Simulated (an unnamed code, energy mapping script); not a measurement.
## LiMnO2 in the alpha-NaFeO2 structure: exchange couplings from total energies

Aim: the exchange couplings of LiMnO2 in the alpha-NaFeO2 structure from the energies of a few collinear orders, and the ordering temperature that they give.

Main program and level: unnamed code; PBEsol with U = 7 eV on Mn d, ortho-atomic projectors; plane waves, U on orthogonalised atomic orbitals unless named otherwise, collinear spin, no spin–orbit coupling.

## Step 1: Set-up

Symmetry: R-3m, No. 166, trigonal system. The conventional cell has a = 2.964 Å, b = 2.964 Å, c = 14.259 Å, α = 90.00°, β = 90.00°, γ = 120.00°. Li has 6 O at 2.13 Å nearest. Nearest to Mn lie 6 O at 2.04 Å. O has 3 Mn at 2.04 Å and 3 Li at 2.13 Å nearest. alpha-NaFeO2 prototype, lattice guessed from radii. Farther neighbours and most contacts between anions are not listed.

This cell was built for the study (alpha-NaFeO2 prototype, lattice guessed from radii), not taken from an experiment; the compound need not form in this structure.

The cell was relaxed beforehand in the unnamed code under PBEsol with U = 4 eV on Mn d, ortho-atomic projectors, D3(BJ) dispersion, from parallel moments.

The U corrects the self-interaction that lets semilocal functionals spread d and f electrons too far. Its value here is typed, not computed.

## Step 2: A run to fix the orbital filling

A corrected shell can settle in several orbital fillings. One parallel run, with an occupation width a fifth wider than the orders use, therefore is to supply the occupation matrices. All orders start from them.

The input, input.yaml:

```yaml
crystal:
  lattice:
    - [1.482109535, 0.855680257, 4.75310889]
    - [-1.482109535, 0.855680257, 4.75310889]
    - [0.0, -1.71140876, 4.753100205]
  atoms:
    - { symbol: Li, position: [0.0, 0.0, 0.0] }
    - { symbol: Mn, position: [0.5, 0.5, 0.5], spin: 4.5 }
    - { symbol: O, position: [0.243890685, 0.243890685, 0.243890685] }
    - { symbol: O, position: [0.756109315, 0.756109315, 0.756109315] }
magnetization:
  spin_polarized: true
kpoints:
  mp_grid: { grid: [12, 12, 12] }
hamiltonian:
  xc: pbesol
  hubbard:
    sites: [{ species: Mn, l: d, u_eff: 7.0 }]
    projectors: ortho-atomic
scf:
  occupations: { method: fermi_dirac, width: 0.06 }
output:
  eigenvalues: true
```

Command:

```
$ dft run input.yaml --threads 4 --pin off --max-ram 8192MiB --backend cpu --events-out ev --progress --plain --runs-dir out
```

Numbers of over 12 decimals in the logs are rounded to 6 here.

Output:

```text
basis.fft_grid_basis auto: the FFT boxes are laid along the combinations [[1, 0, -1], [0, 1, -1], [0, 0, 1]] of the cell's own vectors, 2.964, 2.964 and 5.052 Å long. The dense box has 20×20×36 points. Along the cell's own vectors, as sized, it would have 36×36×36, 3.24 times as many. Of the 12 symmetry operations that the crystal satisfies within crystal.symmetry.tolerance (time reversal apart; of a slab, those that [...]
Engine: dft, aarch64-unknown-linux-gnu
Pseudopotentials: kind: paw
Pseudopotential: Li, paw, valence charge 3, recommended cutoff 420 eV (normal), Li.paw
Pseudopotential: Mn, paw, valence charge 15, recommended cutoff 420 eV (normal), Mn.paw
Pseudopotential: O, paw, valence charge 6, recommended cutoff 420 eV (normal), O.paw
Functional definition: PBEsol
  exchange = pbesol_x
  correlation = pbesol_c
Crystal: 4 atoms, lattice volume = 36.168 Å³
Basis set: ecut = 420 eV, 681 PW (Γ), FFT grids on a1−a3, a2−a3, a3
Bands: 22, of which v1, the nominal top of the filled ones, is band 15 counted from 1 (14 counted from 0)
Symmetry: 12 space group operations
Space group: R-3m (ITA 166), of the structure as read, at distance tolerance 3.3e-5 Å
Magnetic group: BNS 166.97 (UNI 1327), of the structure as read, at distance tolerance 3.3e-5 Å
k-points: 189 of 1728
Non-local potential: Li, projectors of the file, l = 0: 3, l = 1: 2, l = 2: 1
Non-local potential: Mn, projectors of the file, l = 0: 3, l = 1: 2, l = 2: 3, l = 3: 1
Non-local potential: O, projectors of the file, l = 0: 2, l = 1: 2, l = 2: 1
PAW form: soft (Blöchl's): semilocal exchange-correlation on the pseudo side does not see the compensation charge
PAW frozen core: Mn, regenerated for the run's functional, and the local potential with it (the file was generated under x = pbe(κ = 0.804, μ = 0.219515), c = pbe(β = 0.066725))
PAW frozen core: O, regenerated for the run's functional, and the local potential with it (the file was generated under x = pbe(κ = 0.804, μ = 0.219515), c = pbe(β = 0.066725))
PAW one-centre angular grid: Li, 110 points (default); XC on 64 Gauss nodes
PAW one-centre angular grid: Mn, 590 points (default); XC on 64 Gauss nodes
PAW one-centre angular grid: O, 110 points (default); XC on 64 Gauss nodes
Initial density: superposition of atomic densities (chi_scale 0.1, normalization cell, long waves kept (reshape's long-wave potential 0.12 eV rms))
Starting moments: Σ|m| = 4.5 μB on 1 of 4 sites
Initial wavefunctions: pseudopotential atomic-orbital guess
Functional: x = pbesol(κ = 0.804, μ = 0.123457), c = pbesol(β = 0.046)
[...]
SCF iter  12: F=—  HF=-5192.538017 eV  |F-HF|=—  |Δ(HF+E_count)|=   1.07e-7  Δρ=2.02e-5 (↑2.02e-5 ↓1.28e-5)  dr2=3.16e-7  dr2_m=1.16e-8  M=4.000 μB ∫|m|=4.760 μB  β_m=0.95  ethr=4.07e-9  ⟨swp⟩=2.1  Hψ=10940  notcnv=0  defer=614
SCF iter  13: F=-5192.538017 eV  HF=-5192.538017 eV  |F-HF|=3.59e-8  |Δ(HF+E_count)|=   3.05e-8  Δρ=1.18e-5 (↑1.18e-5 ↓4.12e-6)  dr2=5.47e-8  dr2_m=8.24e-9  M=4.000 μB ∫|m|=4.760 μB  ethr=3.33e-10  ⟨swp⟩=4.9  Hψ=26377  notcnv=0
SCF 1 converged in 13 iterations: F = -5192.538017 eV  dr2 = 5.47e-8
[...]
Symmetry: 4 space group operations
k-points: 476 of 1728
[...]
Starting moments: Σ|m| = 4.5 μB on 1 of 4 sites; this step starts from the density that it was given
[...]
spin=Collinear: Kerker preconditioning applied to the charge; magnetization (m = ρ↑ − ρ↓) channel mixes plain (no charge-response kernel on spin).
[...]
an SCF along what the orbitals of the run's state read of its open shells (or to have them read: on a GPU, or by another smearing), with 8 of the crystal's symmetry operations given up (476 k-points in place of 189), reached no lower state that the run goes on to. This is no proof of a minimum
SCF converged after 13 iterations
Magnetization: 4.0000 μB (17.0000 up, 13.0000 down)
Absolute magnetization: 4.7607 μB (∫|ρ↑−ρ↓|, with the PAW one-centre terms)
Spin contamination: 0.3361 ħ² per cell (⟨S²⟩ above its minimum at these occupations)
Per-site moments (μB) at R_I (Å): [(0.00427335, 0.880423), (3.789452, 0.839457), (-0.179090, 0.839457), (-0.179090, 0.839457)]
Free energy (F): -5192.538017 eV
Harris-Foulkes:  -5192.538017 eV  (|F-HF|=3.59e-8)
Internal energy: -5192.517264 eV  (E = F + TS)
E sigma→0 (E₀):  -5192.527641 eV
Entropy (-TS):   -0.020753 eV (-5.188 meV/atom)
Fermi energy:    9.611738 eV
--- Per-component energies (eV) ---
  E_band       = -382.575355
  E_kinetic    = 670.855891
  E_local      = -3147.005869  (includes V_loc(G=0)·N_el)
  E_nonlocal   = 314.184790
  E_hartree    = 1260.101364
  E_xc         = -268.430783
  E_vxc        = -344.863145  (∫ρ·V_xc dr)
  E_hubbard    = 2.221191  (on-site DFT+U / exact-exchange correction)
  E_vhub       = -13.615630  (the Hubbard potential's part of the band-sum identity)
  E_paw        = -1596.780998  (= ΣΔE_a)
  E_vpaw       = -382.326272  (= ΣTr[D̂ρ^β])
  E_aug_tail   = 0.004796  (compensation charges beyond the density's cutoff)
  E_ewald      = -2427.907872
  E_core_change = 0.240226  (= ΣΔE_core)
  E_smearing   = -0.020753  (= −TS)
  E_closure    = 0.000000  (closes the sum)
  Σ components = -5192.538017   (vs F -5192.538017, Δ=0.00e0)
--- Band table (eV; the first three rows and the last of 378) ---
  k-point 0 ↑: bands = [... 11 lower, 4.0028, 6.5456, 7.9316, 7.9316, 8.0345, 10.1588, 10.1588, 14.0665, ... 3 higher]
  k-point 1 ↑: bands = [... 11 lower, 3.9608, 6.4590, 7.7553, 7.9427, 8.0740, 9.8655, 10.0980, 14.4006, ... 3 higher]
  k-point 2 ↑: bands = [... 11 lower, 3.8288, 6.2214, 7.3967, 7.9208, 8.0053, 9.3662, 9.9617, 15.2390, ... 3 higher]
  k-point 188 ↓: bands = [... 11 lower, 7.5283, 7.5283, 14.4379, 14.4569, 14.4569, 15.3834, 15.3834, 16.0939, ... 3 higher]
Occupation matrices written to <dir>
```

Elapsed: 45 s, on 4 threads of Arm Neoverse V1, shared host; peak memory 2.2 GiB; 2.9 min of CPU time.

In the SCF lines HF is the Harris–Foulkes energy and dr2 the Hartree energy of the density residual, in eV; the loop may stop once dr2 is under the threshold and the program's other checks hold. Hψ counts applications of the Hamiltonian.

Read from the output:

```yaml
final_state: ferromagnetic
electrons_in_the_corrected_shells: 5.160 e
largest_moment: 3.789 μB
```

## Step 3: Order 1: parallel, cell A of 8 atoms

The parallel order is the zero of energy for this cell and mesh.

The input, input.yaml:

```yaml
crystal:
  lattice:
    - [1.482109535, -2.567089017, -8.685e-06]
    - [1.482109535, 0.855680257, 4.75310889]
    - [-4.446328605, -2.567089017, -8.685e-06]
  atoms:
    - { symbol: Li, position: [0.5, 0.0, 0.5] }
    - { symbol: Li, position: [0.0, 0.0, 0.0] }
    - { symbol: Mn, position: [0.5, 0.5, 0.0], spin: 4.5 }
    - { symbol: Mn, position: [0.0, 0.5, 0.5], spin: 4.5 }
    - { symbol: O, position: [0.5, 0.731672055, 0.743890685] }
    - { symbol: O, position: [0.0, 0.731672055, 0.243890685] }
    - { symbol: O, position: [0.5, 0.268327945, 0.256109315] }
    - { symbol: O, position: [0.0, 0.268327945, 0.756109315] }
magnetization:
  spin_polarized: true
kpoints:
  mp_grid: { grid: [11, 7, 7] }
hamiltonian:
  xc: pbesol
  hubbard:
    sites:
      - { species: Mn, l: d, u_eff: 7.0 }
      - { site: 2, l: d, u_eff: 7.0, starting_ns: [{ spin: up, occupation_matrix: mn2_major }, { spin: down, occupation_matrix: mn2_minor }] }
      - { site: 3, l: d, u_eff: 7.0, starting_ns: [{ spin: up, occupation_matrix: mn2_major }, { spin: down, occupation_matrix: mn2_minor }] }
    projectors: ortho-atomic
    occupation_matrices:
      mn2_major:
        matrix:
          - [0.998, 0.0, 0.0, 0.0, 0.0]
          - [0.0, 0.91, 0.0, 0.0, 0.064]
          - [0.0, 0.0, 0.91, 0.064, 0.0]
          - [0.0, 0.0, 0.064, 0.95, 0.0]
          - [0.0, 0.064, 0.0, 0.0, 0.95]
      mn2_minor:
        matrix:
          - [0.043, 0.0, 0.0, 0.0, 0.0]
          - [0.0, 0.111, 0.0, 0.0, -0.053]
          - [0.0, 0.0, 0.111, -0.053, 0.0]
          - [0.0, 0.0, -0.053, 0.089, 0.0]
          - [0.0, -0.053, 0.0, 0.0, 0.089]
scf:
  occupations: { method: fermi_dirac, width: 0.05 }
output:
  eigenvalues: true
```

Output:

```text
[...]
Crystal: 8 atoms, lattice volume = 72.337 Å³
Basis set: ecut = 420 eV, 1387 PW (Γ)
Bands: 43, of which v1, the nominal top of the filled ones, is band 30 counted from 1 (29 counted from 0)
Symmetry: 8 space group operations
[...]
k-points: 150 of 539
[...]
Starting moments: Σ|m| = 9 μB on 2 of 8 sites
[...]
SCF iter   1: F=—  HF=-10388.486011 eV  |F-HF|=—  |Δ(HF+E_count)|=         —  Δρ=1.07e-1 (↑1.07e-1 ↓8.44e-2)  dr2=2.28e1  dr2_m=2.65e-1  M=8.000 μB ∫|m|=8.826 μB  β_m=1.00  ethr=3.10e-3  ⟨swp⟩=5.8  Hψ=45627  notcnv=0  defer=58
[...]
SCF iter   9: F=—  HF=-10385.067734 eV  |F-HF|=—  |Δ(HF+E_count)|=   1.09e-3  Δρ=4.10e-4 (↑4.10e-4 ↓2.02e-4)  dr2=3.13e-4  dr2_m=1.19e-5  M=8.000 μB ∫|m|=9.514 μB  β_m=0.30  ethr=1.13e-6  ⟨swp⟩=2.2  Hψ=19393  notcnv=0  defer=1302
[...]
spin-set hold released at iteration 9 (settled: charge residual and site-moment steps within their bounds): the magnetisation degrees of freedom join the quasi-Newton model from the next iteration; the mixer history was flushed
SCF iter  10: F=—  HF=-10385.068528 eV  |F-HF|=—  |Δ(HF+E_count)|=   7.94e-4  Δρ=2.07e-4 (↑2.07e-4 ↓1.68e-4)  dr2=8.44e-5  dr2_m=9.29e-6  M=8.000 μB ∫|m|=9.515 μB  β_m=0.65  ethr=5.21e-7  ⟨swp⟩=1.4  Hψ=12793  notcnv=0  defer=1302
[...]
SCF iter  15: F=-10385.069461 eV  HF=-10385.069461 eV  |F-HF|=5.23e-8  |Δ(HF+E_count)|=   3.57e-8  Δρ=6.28e-6 (↑6.28e-6 ↓2.53e-6)  dr2=7.04e-8  dr2_m=5.57e-9  M=8.000 μB ∫|m|=9.523 μB  ethr=1.67e-10  ⟨swp⟩=7.9  Hψ=44503  notcnv=0
SCF 1 converged in 15 iterations: F = -10385.069461 eV  dr2 = 7.04e-8
[...]
SCF converged after 15 iterations
Magnetization: 8.0000 μB (34.0000 up, 26.0000 down)
Absolute magnetization: 9.5231 μB (∫|ρ↑−ρ↓|, with the PAW one-centre terms)
[...]
Per-site moments (μB) at R_I (Å): [(0.00433574, 0.880423), (0.00433574, 0.880423), (3.789637, 0.839457), (3.789637, 0.839457), (-0.179345, 0.839457), (-0.179345, 0.839457), (-0.179345, 0.839457), (-0.179345, 0.839457)]
Free energy (F): -10385.069461 eV
[...]
Internal energy: -10385.041521 eV  (E = F + TS)
E sigma→0 (E₀):  -10385.055491 eV
Entropy (-TS):   -0.027940 eV (-3.492 meV/atom)
Fermi energy:    9.613709 eV
[...]
--- Specified on-site occupations, and those of the state reported ---
  electrons in the specified blocks: 10.3220 specified, 10.3192 found
  site 3 (l=d) ↑: largest change of an orbital's occupation 0.0007; electrons 4.7180 specified, 4.7172 found; spectral distance 0.0010
[...]
site 3 (l=d) ↓: largest change of an orbital's occupation 0.0005; electrons 0.4430 specified, 0.4424 found; spectral distance 0.0008
[...]
--- Band table (eV; the first three rows and the last of 300) ---
  k-point 0 ↑: bands = [... 26 lower, 6.5147, 6.5451, 6.8013, 7.9313, 7.9317, 8.0338, 10.0164, 10.1583, ... 9 higher]
  k-point 1 ↑: bands = [... 26 lower, 6.4805, 6.6917, 6.8363, 7.7683, 7.9463, 8.0719, 9.9517, 9.9571, ... 9 higher]
  k-point 2 ↑: bands = [... 26 lower, 6.3838, 6.9349, 7.0850, 7.4099, 7.9421, 8.0826, 9.5493, 9.7940, ... 9 higher]
  k-point 149 ↓: bands = [... 26 lower, 14.0842, 14.1993, 14.7888, 14.8826, 15.1885, 15.2263, 15.3980, 15.5288, ... 9 higher]
Occupation matrices written to <dir>
```

Wall time 21 s (4 threads); peak memory 0.97 GiB.

Spin moment in the sphere by atom:

| atom | spin moment in the sphere (μB) |
| --- | --- |
| Li1 | 0.00 |
| Li2 | 0.00 |
| Mn3 | 3.79 |
| Mn4 | 3.79 |
| O5 | -0.18 |
| O6 | -0.18 |
| O7 | -0.18 |
| O8 | -0.18 |

The run ends ferromagnetic.

## Step 4: Run 2 (compensated +−; cell A, 8 atoms)

This order reverses 4 of the 6 neighbours at 2.96 Å, 4 of the 6 neighbours at 5.05 Å and 4 of the 6 neighbours at 5.13 Å, counted for an average magnetic atom.

input.yaml, as its differences from that of step 3:

```diff
@@ -9,3 +9,3 @@
     - { symbol: Mn, position: [0.5, 0.5, 0.0], spin: 4.5 }
-    - { symbol: Mn, position: [0.0, 0.5, 0.5], spin: 4.5 }
+    - { symbol: Mn, position: [0.0, 0.5, 0.5], spin: -4.5 }
     - { symbol: O, position: [0.5, 0.731672055, 0.743890685] }
@@ -24,3 +24,3 @@
       - { site: 2, l: d, u_eff: 7.0, starting_ns: [{ spin: up, occupation_matrix: mn2_major }, { spin: down, occupation_matrix: mn2_minor }] }
-      - { site: 3, l: d, u_eff: 7.0, starting_ns: [{ spin: up, occupation_matrix: mn2_major }, { spin: down, occupation_matrix: mn2_minor }] }
+      - { site: 3, l: d, u_eff: 7.0, starting_ns: [{ spin: up, occupation_matrix: mn2_minor }, { spin: down, occupation_matrix: mn2_major }] }
     projectors: ortho-atomic
```

Output:

```text
[...]
Crystal: 8 atoms, lattice volume = 72.337 Å³
Basis set: ecut = 420 eV, 1387 PW (Γ)
Bands: 43, of which v1, the nominal top of the filled ones, is band 30 counted from 1 (29 counted from 0)
Symmetry: 4 space group operations
[...]
k-points: 150 of 539
[...]
Starting moments: Σ|m| = 9 μB on 2 of 8 sites
Starting magnetic order: antiferromagnet; a translation exchanges its spin sublattices: spin-degenerate at every k-point
[...]
SCF iter   1: F=—  HF=-10388.431615 eV  |F-HF|=—  |Δ(HF+E_count)|=         —  Δρ=9.70e-2 (↑9.70e-2 ↓9.70e-2)  dr2=2.34e1  dr2_m=2.29e-1  M=0.000 μB ∫|m|=8.727 μB  β_m=1.00  ethr=3.10e-3  ⟨swp⟩=5.3  Hψ=22254  notcnv=0  defer=211
[...]
SCF iter  17: F=-10384.980897 eV  HF=-10384.980897 eV  |F-HF|=9.53e-10  |Δ(HF+E_count)|=   2.19e-7  Δρ=3.87e-6 (↑3.87e-6 ↓3.87e-6)  dr2=9.52e-9  dr2_m=7.24e-9  M=0.000 μB ∫|m|=9.053 μB  ethr=1.67e-10  ⟨swp⟩=9.1  Hψ=27847  notcnv=0
SCF 1 converged in 17 iterations: F = -10384.980897 eV  dr2 = 9.52e-9
[...]
SCF converged after 17 iterations
Magnetization: 0.0000 μB (30.0000 up, 30.0000 down)
Absolute magnetization: 9.0811 μB (∫|ρ↑−ρ↓|, with the PAW one-centre terms)
[...]
Per-site moments (μB) at R_I (Å): [(-0.000240932, 0.880423), (0.000240932, 0.880423), (3.712924, 0.839457), (-3.712924, 0.839457), (-0.054726, 0.839457), (0.054726, 0.839457), (-0.054726, 0.839457), (0.054726, 0.839457)]
Free energy (F): -10384.980897 eV
[...]
Internal energy: -10384.957226 eV  (E = F + TS)
E sigma→0 (E₀):  -10384.969061 eV
Entropy (-TS):   -0.023671 eV (-2.959 meV/atom)
Fermi energy:    9.595508 eV
[...]
--- Specified on-site occupations, and those of the state reported ---
  electrons in the specified blocks: 10.3220 specified, 10.2889 found
[...]
--- Band table (eV; the first three rows and the last of 300) ---
  k-point 0 ↑: bands = [... 26 lower, 7.8009, 7.8618, 7.9851, 9.7118, 10.2536, 13.9343, 14.2645, 14.7062, ... 9 higher]
  k-point 1 ↑: bands = [... 26 lower, 7.6137, 7.8414, 7.9846, 9.7027, 10.1340, 13.9304, 14.5000, 14.6987, ... 9 higher]
  k-point 2 ↑: bands = [... 26 lower, 7.1928, 7.7663, 7.9755, 9.6855, 9.8838, 13.9070, 14.6813, 14.6948, ... 9 higher]
  k-point 149 ↓: bands = [... 26 lower, 7.0175, 7.1127, 7.2529, 9.1720, 9.7759, 14.2070, 14.2841, 14.6340, ... 9 higher]
Occupation matrices written to <dir>
```

Run time: 13 s. Hardware: 4 threads; peak memory 0.92 GiB; 49 s of CPU time.

Spin moment in the sphere by atom:

| atom | spin moment in the sphere (μB) |
| --- | --- |
| Li1 | 0.00 |
| Li2 | 0.00 |
| Mn3 | 3.71 |
| Mn4 | -3.71 |
| O5 | -0.05 |
| O6 | 0.05 |
| O7 | -0.05 |
| O8 | 0.05 |

The run ends antiferromagnetic, 43.21 meV a magnetic atom above the parallel order of its cell, a difference that unlike orbital or electronic states can set, not exchange alone (energies taken at zero occupation width, not the printed F).

## Step 5: Run 3 (parallel; cell B, 8 atoms)

The parallel order again, as the reference for this cell.

This run holds the same structure in another cell (b 5.052 → 2.964 Å, c 5.134 → 9.659 Å, α 109.8 → 81.2°, β 90.0 → 81.2°, γ 90.0 → 60.0°).

The input, input.yaml:

```yaml
crystal:
  lattice:
    - [1.482109535, -2.567089017, -8.685e-06]
    - [2.96421907, 0.0, 0.0]
    - [1.482109535, -0.855728503, 9.506209095]
  atoms:
    - { symbol: Li, position: [0.0, 0.0, 0.0] }
    - { symbol: Li, position: [0.5, 0.5, 0.5] }
    - { symbol: Mn, position: [0.75, 0.75, 0.75], spin: 4.5 }
    - { symbol: Mn, position: [0.25, 0.25, 0.25], spin: 4.5 }
    - { symbol: O, position: [0.878054658, 0.878054658, 0.365836028] }
    - { symbol: O, position: [0.378054658, 0.378054658, 0.865836028] }
    - { symbol: O, position: [0.621945342, 0.621945342, 0.134163972] }
    - { symbol: O, position: [0.121945342, 0.121945342, 0.634163972] }
magnetization:
  spin_polarized: true
kpoints:
  mp_grid: { grid: [12, 12, 12] }
hamiltonian:
  xc: pbesol
  hubbard:
    sites:
      - { species: Mn, l: d, u_eff: 7.0 }
      - { site: 2, l: d, u_eff: 7.0, starting_ns: [{ spin: up, occupation_matrix: mn2_major }, { spin: down, occupation_matrix: mn2_minor }] }
      - { site: 3, l: d, u_eff: 7.0, starting_ns: [{ spin: up, occupation_matrix: mn2_major }, { spin: down, occupation_matrix: mn2_minor }] }
    projectors: ortho-atomic
    occupation_matrices:
      mn2_major:
        matrix:
          - [0.998, 0.0, 0.0, 0.0, 0.0]
          - [0.0, 0.91, 0.0, 0.0, 0.064]
          - [0.0, 0.0, 0.91, 0.064, 0.0]
          - [0.0, 0.0, 0.064, 0.95, 0.0]
          - [0.0, 0.064, 0.0, 0.0, 0.95]
      mn2_minor:
        matrix:
          - [0.043, 0.0, 0.0, 0.0, 0.0]
          - [0.0, 0.111, 0.0, 0.0, -0.053]
          - [0.0, 0.0, 0.111, -0.053, 0.0]
          - [0.0, 0.0, -0.053, 0.089, 0.0]
          - [0.0, -0.053, 0.0, 0.0, 0.089]
scf:
  occupations: { method: fermi_dirac, width: 0.05 }
output:
  eigenvalues: true
```

Output:

```text
[...]
k-point 0 ↑: bands = [... 26 lower, 7.1526, 7.8283, 7.8283, 7.9311, 7.9311, 8.0339, 10.1585, 10.1585, ... 9 higher]
  k-point 1 ↑: bands = [... 26 lower, 7.1664, 7.8300, 7.8300, 7.9293, 7.9293, 8.0177, 10.1592, 10.1592, ... 9 higher]
  k-point 2 ↑: bands = [... 26 lower, 7.2072, 7.8351, 7.8351, 7.9240, 7.9240, 7.9710, 10.1620, 10.1620, ... 9 higher]
  k-point 188 ↓: bands = [... 26 lower, 14.7397, 14.7397, 14.9129, 14.9129, 14.9668, 14.9668, 15.4935, 15.4935, ... 9 higher]
Occupation matrices written to <dir>
[key lines of the parts left out:]
SCF converged after 15 iterations
Magnetization: 8.0000 μB (34.0000 up, 26.0000 down)
Free energy (F): -10385.069703 eV
Fermi energy:    9.610525 eV
```

Elapsed: 26 s, on 4 threads; peak memory 1.1 GiB; 99 s of CPU time.

The run ends ferromagnetic. For each magnetic atom its energy differs from the parallel run of the first cell by -0.02 meV, an error that one common reference would have brought in.

(Part 1 of 2 ends here.)

[Logs and program files are shortened in this print: banners, set-up blocks, solver, clock and traceback lines can be left out without a mark of their own.]

[Logs are printed without paths, hosts, clocks, repeated set-up lines and the standing remarks that a program may print on its own settings, such as how far it seeks lower states.]

[Hosts, paths, dates, database ids (printed as entryN), source tags and the programs' standing remarks are cut or masked in the printed files.]

[Where a cell is said to come from a database of computed structures, the database is the Materials Project.]
